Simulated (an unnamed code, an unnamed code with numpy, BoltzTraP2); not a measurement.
# Strain and the band edges of Ba2SeO (invented, alpha-NaFeO2 type)

Aim: how do the band edges of Ba2SeO (invented, alpha-NaFeO2 type) move and split under small strains? The cell was relaxed beforehand at this level; its volume lies 1.1 % over that of the starting entry.

Main program and level: unnamed code; DFT PBE, scalar-relativistic, plane waves, PAW.

This is a report of a sequence of runs, with most program output left out.

**1. Starting point**

The structure is trigonal, space group R-3m (No. 166). The conventional cell has a = 4.281 Å, b = 4.281 Å, c = 21.472 Å, α = 90.00°, β = 90.00°, γ = 120.00°. O has 6 Ba at 2.90 Å nearest. Nearest to Se lie 6 Ba at 3.22 Å. Nearest to Ba lie 3 O at 2.90 Å and 3 Se at 3.22 Å. Farther neighbours and most contacts between anions are not listed.

**2. Tight relaxation**

The runs that follow take small differences, which need a base closer to rest than an ordinary relaxation gives.

Contents of input.yaml:

```yaml
crystal:
  lattice:
    - [2.1405855767, 1.2358676589, 7.1574698824]
    - [-2.1405855767, 1.2358676589, 7.1574698824]
    - [0.0, -2.4717353178, 7.1574698824]
  atoms:
    - { symbol: O, position: [1.0, 0.0, 0.0] }
    - { symbol: Se, position: [0.5, 0.5, 0.5] }
    - { symbol: Ba, position: [0.263099385, 0.263099385, 0.263099385] }
    - { symbol: Ba, position: [0.736900615, 0.736900615, 0.736900615] }
kpoints:
  mp_grid: { grid: [9, 9, 9] }
hamiltonian:
  xc: pbe
scf:
  occupations: { method: fixed }
output:
  forces: true
  stress: true
  eigenvalues: true
relax:
  adjacent_minimum: "off"
  f_tol: 0.001
  max_steps: 60
  cell: { stress_tol: 0.01 }
```

Command:

```bash
$ dft run input.yaml --threads 2 --pin off --max-ram 5120MiB --backend cpu --events-out ev --progress --plain --runs-dir out
```

The job ended after 18 s (2 threads of Intel Xeon 6975P-C (Granite Rapids), shared host; peak memory 0.62 GiB; 35 s of CPU time).

Little changed from the start: no atom moved by 0.005 Å and no cell edge by 0.1 %.

This step gave:

```
free energy                         : -17941.8502 eV
pressure                            : -0.001617 GPa
energy per atom                     : -4485.4626 eV
volume per atom                     : 28.40 Å³
VBM k                               : 0, 0, 0
CBM k                               : 0.1111, -0.4444, -0.4444
gap on the ground-state mesh        : 1.824 eV
direct gap on the ground-state mesh : 2.051 eV
```

**3. Effective masses**

The curvature is taken from levels at small steps around each extremum, in 13 directions and at two step lengths.

Contents of input.yaml:

```yaml
crystal:
  lattice:
    - [2.1406771205, 1.2359205117, 7.15668661]
    - [-2.1406771205, 1.2359205117, 7.15668661]
    - [0.0, -2.4718410235, 7.15668661]
  atoms:
    - { symbol: O, position: [1.0, 0.0, 0.0] }
    - { symbol: Se, position: [0.5, 0.5, 0.5] }
    - { symbol: Ba, position: [0.2630849788, 0.2630849788, 0.2630849788] }
    - { symbol: Ba, position: [0.7369150212, 0.7369150212, 0.7369150212] }
kpoints:
  mp_grid: { grid: [9, 9, 9] }
hamiltonian:
  xc: pbe
scf:
  occupations: { method: gaussian, width: 0.01 }
  n_extra_bands: 10
output:
  eigenvalues: true
  eigenstates:
    kpoints:
      - [0.0, -0.5, -0.5]
      - [0.002725595, -0.502725595, -0.5]
      - [0.001573623, -0.498426377, -0.503147246]
      - [0.009112176, -0.490887824, -0.490887824]
      - [0.003040006, -0.500814567, -0.502225439]
      - [0.000814567, -0.503040006, -0.497774561]
      - [0.008370568, -0.495484005, -0.493556718]
      - [-0.004515995, -0.508370568, -0.506443282]
      [... 151 more points cut here ...]
checkpoint:
  read: start.run
  write: ck
  compress: false
  write_wavefunctions: false
  write_every: 100000
```

It took 8.8 s on 2 threads; peak memory 0.62 GiB; 17 s of CPU time.

Numbers from this step:

```
free energy                     : -17941.8503 eV
gap                             : 1.789 eV
least direct gap at the extrema : 2.015 eV
```

Principal masses from central differences at 0.008 and 0.03 1/Å; none where several bands meet, where no mass tensor could be fitted or where the gap at the point is too small for a parabola. Band extrema:

```tsv
band	point	k1	k2	k3	valleys in the zone	degeneracy	E - E_VBM (eV)	direct gap there (eV)	m1 (m_e)	m2 (m_e)	m3 (m_e)	DOS mass of one valley (m_e)	conductivity mass (m_e)	non-parabolicity (1/eV)
conduction	F	0	-0.5	-0.5	3	1	1.789	2.015	0.319	0.395	1.41	0.562	0.47	-
valence	Γ	0	0	0	1	2	0	2.831	-	-	-	-	-	-
valence	F	0	-0.5	-0.5	3	1	-0.2262	2.015	-	-	-	-	-	-
```

The refined gap is 1.789 eV, 35 meV under the value on the ground-state mesh, which misses an extremum. Spin–orbit coupling is left out, and with these heavy atoms it can move the edges and change the masses.

**4. Strained cell: uniform, +0.5 %**

Uniform scaling of the cell gives the volume potentials and the stiffness against it.

The cell differs from the one that the last finished run ended in (a 7.572 → 7.609 Å, b 7.572 → 7.609 Å, c 7.572 → 7.609 Å).

Contents of input.yaml:

```yaml
crystal:
  lattice:
    - [2.1513805061, 1.2421001143, 7.192470043]
    - [-2.1513805061, 1.2421001143, 7.192470043]
    - [0.0, -2.4842002286, 7.192470043]
  atoms:
    - { symbol: O, position: [1.0, 0.0, 0.0] }
    - { symbol: Se, position: [0.5, 0.5, 0.5] }
    - { symbol: Ba, position: [0.2630849788, 0.2630849788, 0.2630849788] }
    - { symbol: Ba, position: [0.7369150212, 0.7369150212, 0.7369150212] }
kpoints:
  mp_grid: { grid: [6, 6, 6] }
hamiltonian:
  xc: pbe
scf:
  occupations: { method: gaussian, width: 0.01 }
  n_extra_bands: 8
output:
  forces: true
  stress: true
  eigenvalues: true
  eigenstates:
    kpoints: [[0.0, 0.5, 0.5], [0.5, 0.0, 0.5], [0.5, 0.5, 0.0], [0.0, 0.0, 0.0]]
  write_potential: true
  volumetric_format: npy
relax:
  adjacent_minimum: "off"
  f_tol: 0.002
  max_steps: 30
```

It took 6.5 s on 2 threads; peak memory 0.54 GiB.

Hardly anything moved in the relaxation; the energy changed by under 0.2 meV an atom.

From the run's Fermi level; bands 1 to 21 are filled. Levels at the listed points:

```tsv
k1	k2	k3	band 19 (eV)	band 20 (eV)	band 21 (eV)	band 22 (eV)	band 23 (eV)	band 24 (eV)
0	0.5	0.5	-1.545	-1.385	-1.134	0.9073	3.784	4.088
0.5	0	0.5	-1.545	-1.385	-1.134	0.9073	3.784	4.088
0.5	0.5	0	-1.545	-1.385	-1.134	0.9073	3.784	4.088
0	0	0	-1.345	-0.9073	-0.9073	1.865	2.893	2.893
```

The pressure is -0.67 GPa.

**5. Strained cell: uniform, -0.5 %**

The same strain reversed: the difference of the two runs gives the linear term.

The cell differs from the one that the last finished run ended in (a 7.609 → 7.534 Å, b 7.609 → 7.534 Å, c 7.609 → 7.534 Å).

Changes to input.yaml since step 4:

```diff
@@ -2,5 +2,5 @@
   lattice:
-    - [2.1513805061, 1.2421001143, 7.192470043]
-    - [-2.1513805061, 1.2421001143, 7.192470043]
-    - [0.0, -2.4842002286, 7.192470043]
+    - [2.1299737349, 1.2297409092, 7.1209031769]
+    - [-2.1299737349, 1.2297409092, 7.1209031769]
+    - [0.0, -2.4594818184, 7.1209031769]
   atoms:
```

Wall time 6.2 s (2 threads); peak memory 0.54 GiB; 12 s of CPU time.

Hardly anything moved in the relaxation; the energy changed by under 0.2 meV an atom.

From the run's Fermi level; bands 1 to 21 are filled. Levels at the listed points:

```tsv
k1	k2	k3	band 19 (eV)	band 20 (eV)	band 21 (eV)	band 22 (eV)	band 23 (eV)	band 24 (eV)
0	0.5	0.5	-1.518	-1.374	-1.107	0.8808	3.889	4.202
0.5	0	0.5	-1.518	-1.374	-1.107	0.8808	3.889	4.202
0.5	0.5	0	-1.518	-1.374	-1.107	0.8808	3.889	4.202
0	0	0	-1.353	-0.8808	-0.8808	2.009	2.92	2.92
```

The pressure is 0.72 GPa.

**6. Strained cell: along x, +0.5 %**

A stretch along x gives the potentials and stresses for that axis.

The cell differs from the one that the last finished run ended in (a 7.534 → 7.575 Å, b 7.534 → 7.575 Å, c 7.534 → 7.572 Å).

Changes to input.yaml since step 5:

```diff
@@ -2,5 +2,5 @@
   lattice:
-    - [2.1299737349, 1.2297409092, 7.1209031769]
-    - [-2.1299737349, 1.2297409092, 7.1209031769]
-    - [0.0, -2.4594818184, 7.1209031769]
+    - [2.1513805061, 1.2359205117, 7.15668661]
+    - [-2.1513805061, 1.2359205117, 7.15668661]
+    - [0.0, -2.4718410235, 7.15668661]
   atoms:
```

The job ended after 12 s (2 threads; peak memory 0.61 GiB; 23 s of CPU time).

Step by step:

```tsv
step	energy less that of the first step (eV)	largest force component (eV/Å)
1	0.0000	0.0159
2	-0.0001	0.0227
3	-0.0002	0.0009
```

The run keeps the 4 symmetry operations that it works with, so distortions that break them were not tested.

The relaxed structure:

```cif
data_structure
_symmetry_space_group_name_H-M 'P 1'
_symmetry_Int_Tables_number 1
_cell_length_a 7.5746
_cell_length_b 7.5746
_cell_length_c 7.5715
_cell_angle_alpha 32.882
_cell_angle_beta 32.882
_cell_angle_gamma 33.001
_cell_volume 114.17
loop_
_atom_site_label
_atom_site_type_symbol
_atom_site_fract_x
_atom_site_fract_y
_atom_site_fract_z
_atom_site_occupancy
O1 O 0.00000 0.00000 0.00000 1
Se2 Se 0.50000 0.50000 0.50000 1
Ba3 Ba 0.26183 0.26183 0.26547 1
Ba4 Ba 0.73817 0.73817 0.73453 1
```

From the run's Fermi level; bands 1 to 21 are filled. Levels at the listed points:

```tsv
k1	k2	k3	band 19 (eV)	band 20 (eV)	band 21 (eV)	band 22 (eV)	band 23 (eV)	band 24 (eV)
0	0.5	0.5	-1.536	-1.38	-1.12	0.9064	3.823	4.131
0.5	0	0.5	-1.536	-1.38	-1.12	0.9064	3.823	4.131
0.5	0.5	0	-1.523	-1.375	-1.141	0.8922	3.835	4.125
0	0	0	-1.342	-0.9146	-0.8922	1.922	2.88	2.913
```

From the first step to the last the energy fell by 0.000 eV, and the largest move was 0.009 Å (Ba4 and 1 other atom alike).

**7. Strained cell: along x, -0.5 %**

The cell differs from the one that the last finished run ended in (γ 33.0 → 32.7°; other edges change by under 0.2 %).

Changes to input.yaml since step 6:

```diff
@@ -2,4 +2,4 @@
   lattice:
-    - [2.1513805061, 1.2359205117, 7.15668661]
-    - [-2.1513805061, 1.2359205117, 7.15668661]
+    - [2.1299737349, 1.2359205117, 7.15668661]
+    - [-2.1299737349, 1.2359205117, 7.15668661]
     - [0.0, -2.4718410235, 7.15668661]
```

Run time: 15 s. Hardware: 2 threads; peak memory 0.6 GiB; 29 s of CPU time.

Relaxation path:

```tsv
step	energy less that of the first step (eV)	largest force component (eV/Å)
1	0.0000	0.0158
2	-0.0001	0.0192
3	-0.0001	0.0028
4	-0.0001	0.0001
```

Forces are held to the 4 operations that the run works with; a distortion that breaks them can't arise in this run.

Final coordinates:

```
O Se Ba
1.0
     2.12997    1.23592    7.15669
    -2.12997    1.23592    7.15669
     0.00000   -2.47184    7.15669
O Se Ba
1 1 2
Cartesian
  2.1300 1.2359 7.1567
  0.0000 0.0000 10.7350
  0.0000 0.0089 5.6491
  0.0000 -0.0089 15.8209
```

From the run's Fermi level; bands 1 to 21 are filled. Levels at the listed points:

```tsv
k1	k2	k3	band 19 (eV)	band 20 (eV)	band 21 (eV)	band 22 (eV)	band 23 (eV)	band 24 (eV)
0	0.5	0.5	-1.532	-1.384	-1.125	0.8782	3.844	4.155
0.5	0	0.5	-1.532	-1.384	-1.125	0.8782	3.844	4.155
0.5	0.5	0	-1.546	-1.389	-1.103	0.8921	3.833	4.163
0	0	0	-1.361	-0.901	-0.8781	1.945	2.895	2.93
```

**8. Strained cell: along z, +0.5 %**

A stretch along z gives the potentials and stresses for that axis.

The cell differs from the one that the last finished run ended in (a 7.569 → 7.605 Å, b 7.569 → 7.605 Å, c 7.572 → 7.605 Å).

Changes to input.yaml since step 7:

```diff
@@ -2,5 +2,5 @@
   lattice:
-    - [2.1299737349, 1.2359205117, 7.15668661]
-    - [-2.1299737349, 1.2359205117, 7.15668661]
-    - [0.0, -2.4718410235, 7.15668661]
+    - [2.1406771205, 1.2359205117, 7.192470043]
+    - [-2.1406771205, 1.2359205117, 7.192470043]
+    - [0.0, -2.4718410235, 7.192470043]
   atoms:
```

The job ended after 6.1 s (2 threads; peak memory 0.53 GiB; 12 s of CPU time).

From the run's Fermi level; bands 1 to 21 are filled. Levels at the listed points:

```tsv
k1	k2	k3	band 19 (eV)	band 20 (eV)	band 21 (eV)	band 22 (eV)	band 23 (eV)	band 24 (eV)
0	0.5	0.5	-1.547	-1.39	-1.122	0.8913	3.8	4.12
0.5	0	0.5	-1.547	-1.39	-1.122	0.8913	3.8	4.12
0.5	0.5	0	-1.547	-1.39	-1.122	0.8913	3.8	4.12
0	0	0	-1.362	-0.8912	-0.8912	1.89	2.912	2.912
```

**9. Strained cell: along z, -0.5 %**

The opposite sign, so that central differences cancel the even orders.

The cell differs from the one that the last finished run ended in (a 7.605 → 7.538 Å, b 7.605 → 7.538 Å, c 7.605 → 7.538 Å, α 32.7 → 33.0°, β 32.7 → 33.0°, γ 32.7 → 33.0°).

Changes to input.yaml since step 8:

```diff
@@ -2,5 +2,5 @@
   lattice:
-    - [2.1406771205, 1.2359205117, 7.192470043]
-    - [-2.1406771205, 1.2359205117, 7.192470043]
-    - [0.0, -2.4718410235, 7.192470043]
+    - [2.1406771205, 1.2359205117, 7.1209031769]
+    - [-2.1406771205, 1.2359205117, 7.1209031769]
+    - [0.0, -2.4718410235, 7.1209031769]
   atoms:
```

Elapsed: 6.1 s, on 2 threads; peak memory 0.54 GiB; 12 s of CPU time.

From the run's Fermi level; bands 1 to 21 are filled. Levels at the listed points:

```tsv
k1	k2	k3	band 19 (eV)	band 20 (eV)	band 21 (eV)	band 22 (eV)	band 23 (eV)	band 24 (eV)
0	0.5	0.5	-1.517	-1.37	-1.119	0.8972	3.872	4.171
0.5	0	0.5	-1.517	-1.37	-1.119	0.8972	3.872	4.171
0.5	0.5	0	-1.517	-1.37	-1.119	0.8972	3.872	4.171
0	0	0	-1.336	-0.8972	-0.8972	1.983	2.901	2.901
```

**10. Deformation potentials**

Levels of different cells share no zero. Differences between bands need none; single edges are taken against a deep semicore band.

This step: DFT PBE, scalar-relativistic, plane waves, PAW (unnamed code with numpy post-processing).

This step gave:

| Quantity | Value |
| --- | --- |
| modulus for uniform scaling (Voigt) | 46.6 GPa |
| conduction volume potential | 1.674 eV, from the deepest semicore band |
| valence volume potential | -0.092 eV, from the deepest semicore band |
| longitudinal constants | 64.2, 64.2, 80.9 GPa, along x, y and z of the run's Cartesian frame, ions relaxed |
| effective acoustic potentials | 1.97, 1.96 eV, electrons and holes, as the scattering model takes them: the volume part, with a shear part where a uniaxial potential or b and d were obtained; below cubic symmetry the r.m.s. over the strain directions that were run, each counted once |
| bulk modulus | 46.6 GPa |
| volume deformation potential of the gap | 1.766 eV, dE_gap/dlnV |
| pressure coefficient of the gap | -39.5 meV/GPa |

Central differences at +-0.005; hydro per unit volume strain; mean over a degenerate set; potential at the nuclei: smooth potential under a Gaussian of 0.2 Å, mean over atoms; neither reference gives absolute potentials. Deformation, by row:

```tsv
strain	band	point	kx (Å⁻¹)	ky (Å⁻¹)	kz (Å⁻¹)	dE/d(strain), from the electrostatic potential at the nuclei (eV)	the same from the deepest semicore band (eV)	lowest branch less the mean (eV)	highest branch less the mean (eV)
hydro	conduction	F	0.734	0.424	-0.293	-	1.674	-	-
hydro	valence	Γ	0	0	0	-	-0.092	0	0
xx	conduction	F	0.734	0.424	-0.293	-	3.376	-	-
xx	conduction	F	0	-0.847	-0.293	-	0.568	-	-
xx	valence	Γ	0	0	0	-	-0.831	-2.263	2.263
zz	conduction	F	0.734	0.424	-0.293	-	0.165	-	-
zz	valence	Γ	0	0	0	-	1.362	0	0
```

One per cent more volume, by uniform scaling, moves the gap of 1.79 eV by +18 meV.

**11. Outcome**

```
modulus for uniform scaling (Voigt)     : 46.6 GPa
conduction volume potential             : 1.674 eV, from the deepest semicore band
valence volume potential                : -0.092 eV, from the deepest semicore band
longitudinal constants                  : 64.2, 64.2, 80.9 GPa, along x, y and z of the run's Cartesian frame, ions relaxed
effective acoustic potentials           : 1.97, 1.96 eV, electrons and holes, as the scattering model takes them: the volume part, with a shear part where a uniaxial potential or b and d were obtained; below cubic symmetry the r.m.s. over the strain directions that were run, each counted once
bulk modulus                            : 46.6 GPa
volume deformation potential of the gap : 1.766 eV, dE_gap/dlnV
pressure coefficient of the gap         : -39.5 meV/GPa
```

The gap changes by 1.77 eV per unit of uniform volume strain, and by -40 meV per GPa of hydrostatic pressure. Uniform shrinking of the cell narrows the gap. Differences between bands need no reference. Shifts of a single edge depend on the reference, and the one used here is not absolute. Spin–orbit coupling is left out, which can shift and split bands of the heavier elements. The structure was built on a prototype and is not known to exist; its stability against other structures was not tested. Below cubic symmetry pressure strains the axes unequally, so the pressure coefficient is built from the potentials along the axes and differs from −a/B.

[Launcher and loader lines and one remark on files are left out of these logs.]

[Logs are printed without paths, hosts, clocks, repeated set-up lines and the standing remarks that a program may print on its own settings, such as how far it seeks lower states.]

[Hosts, paths, dates, database ids (printed as entryN), source tags and the programs' standing remarks are cut or masked in the printed files.]
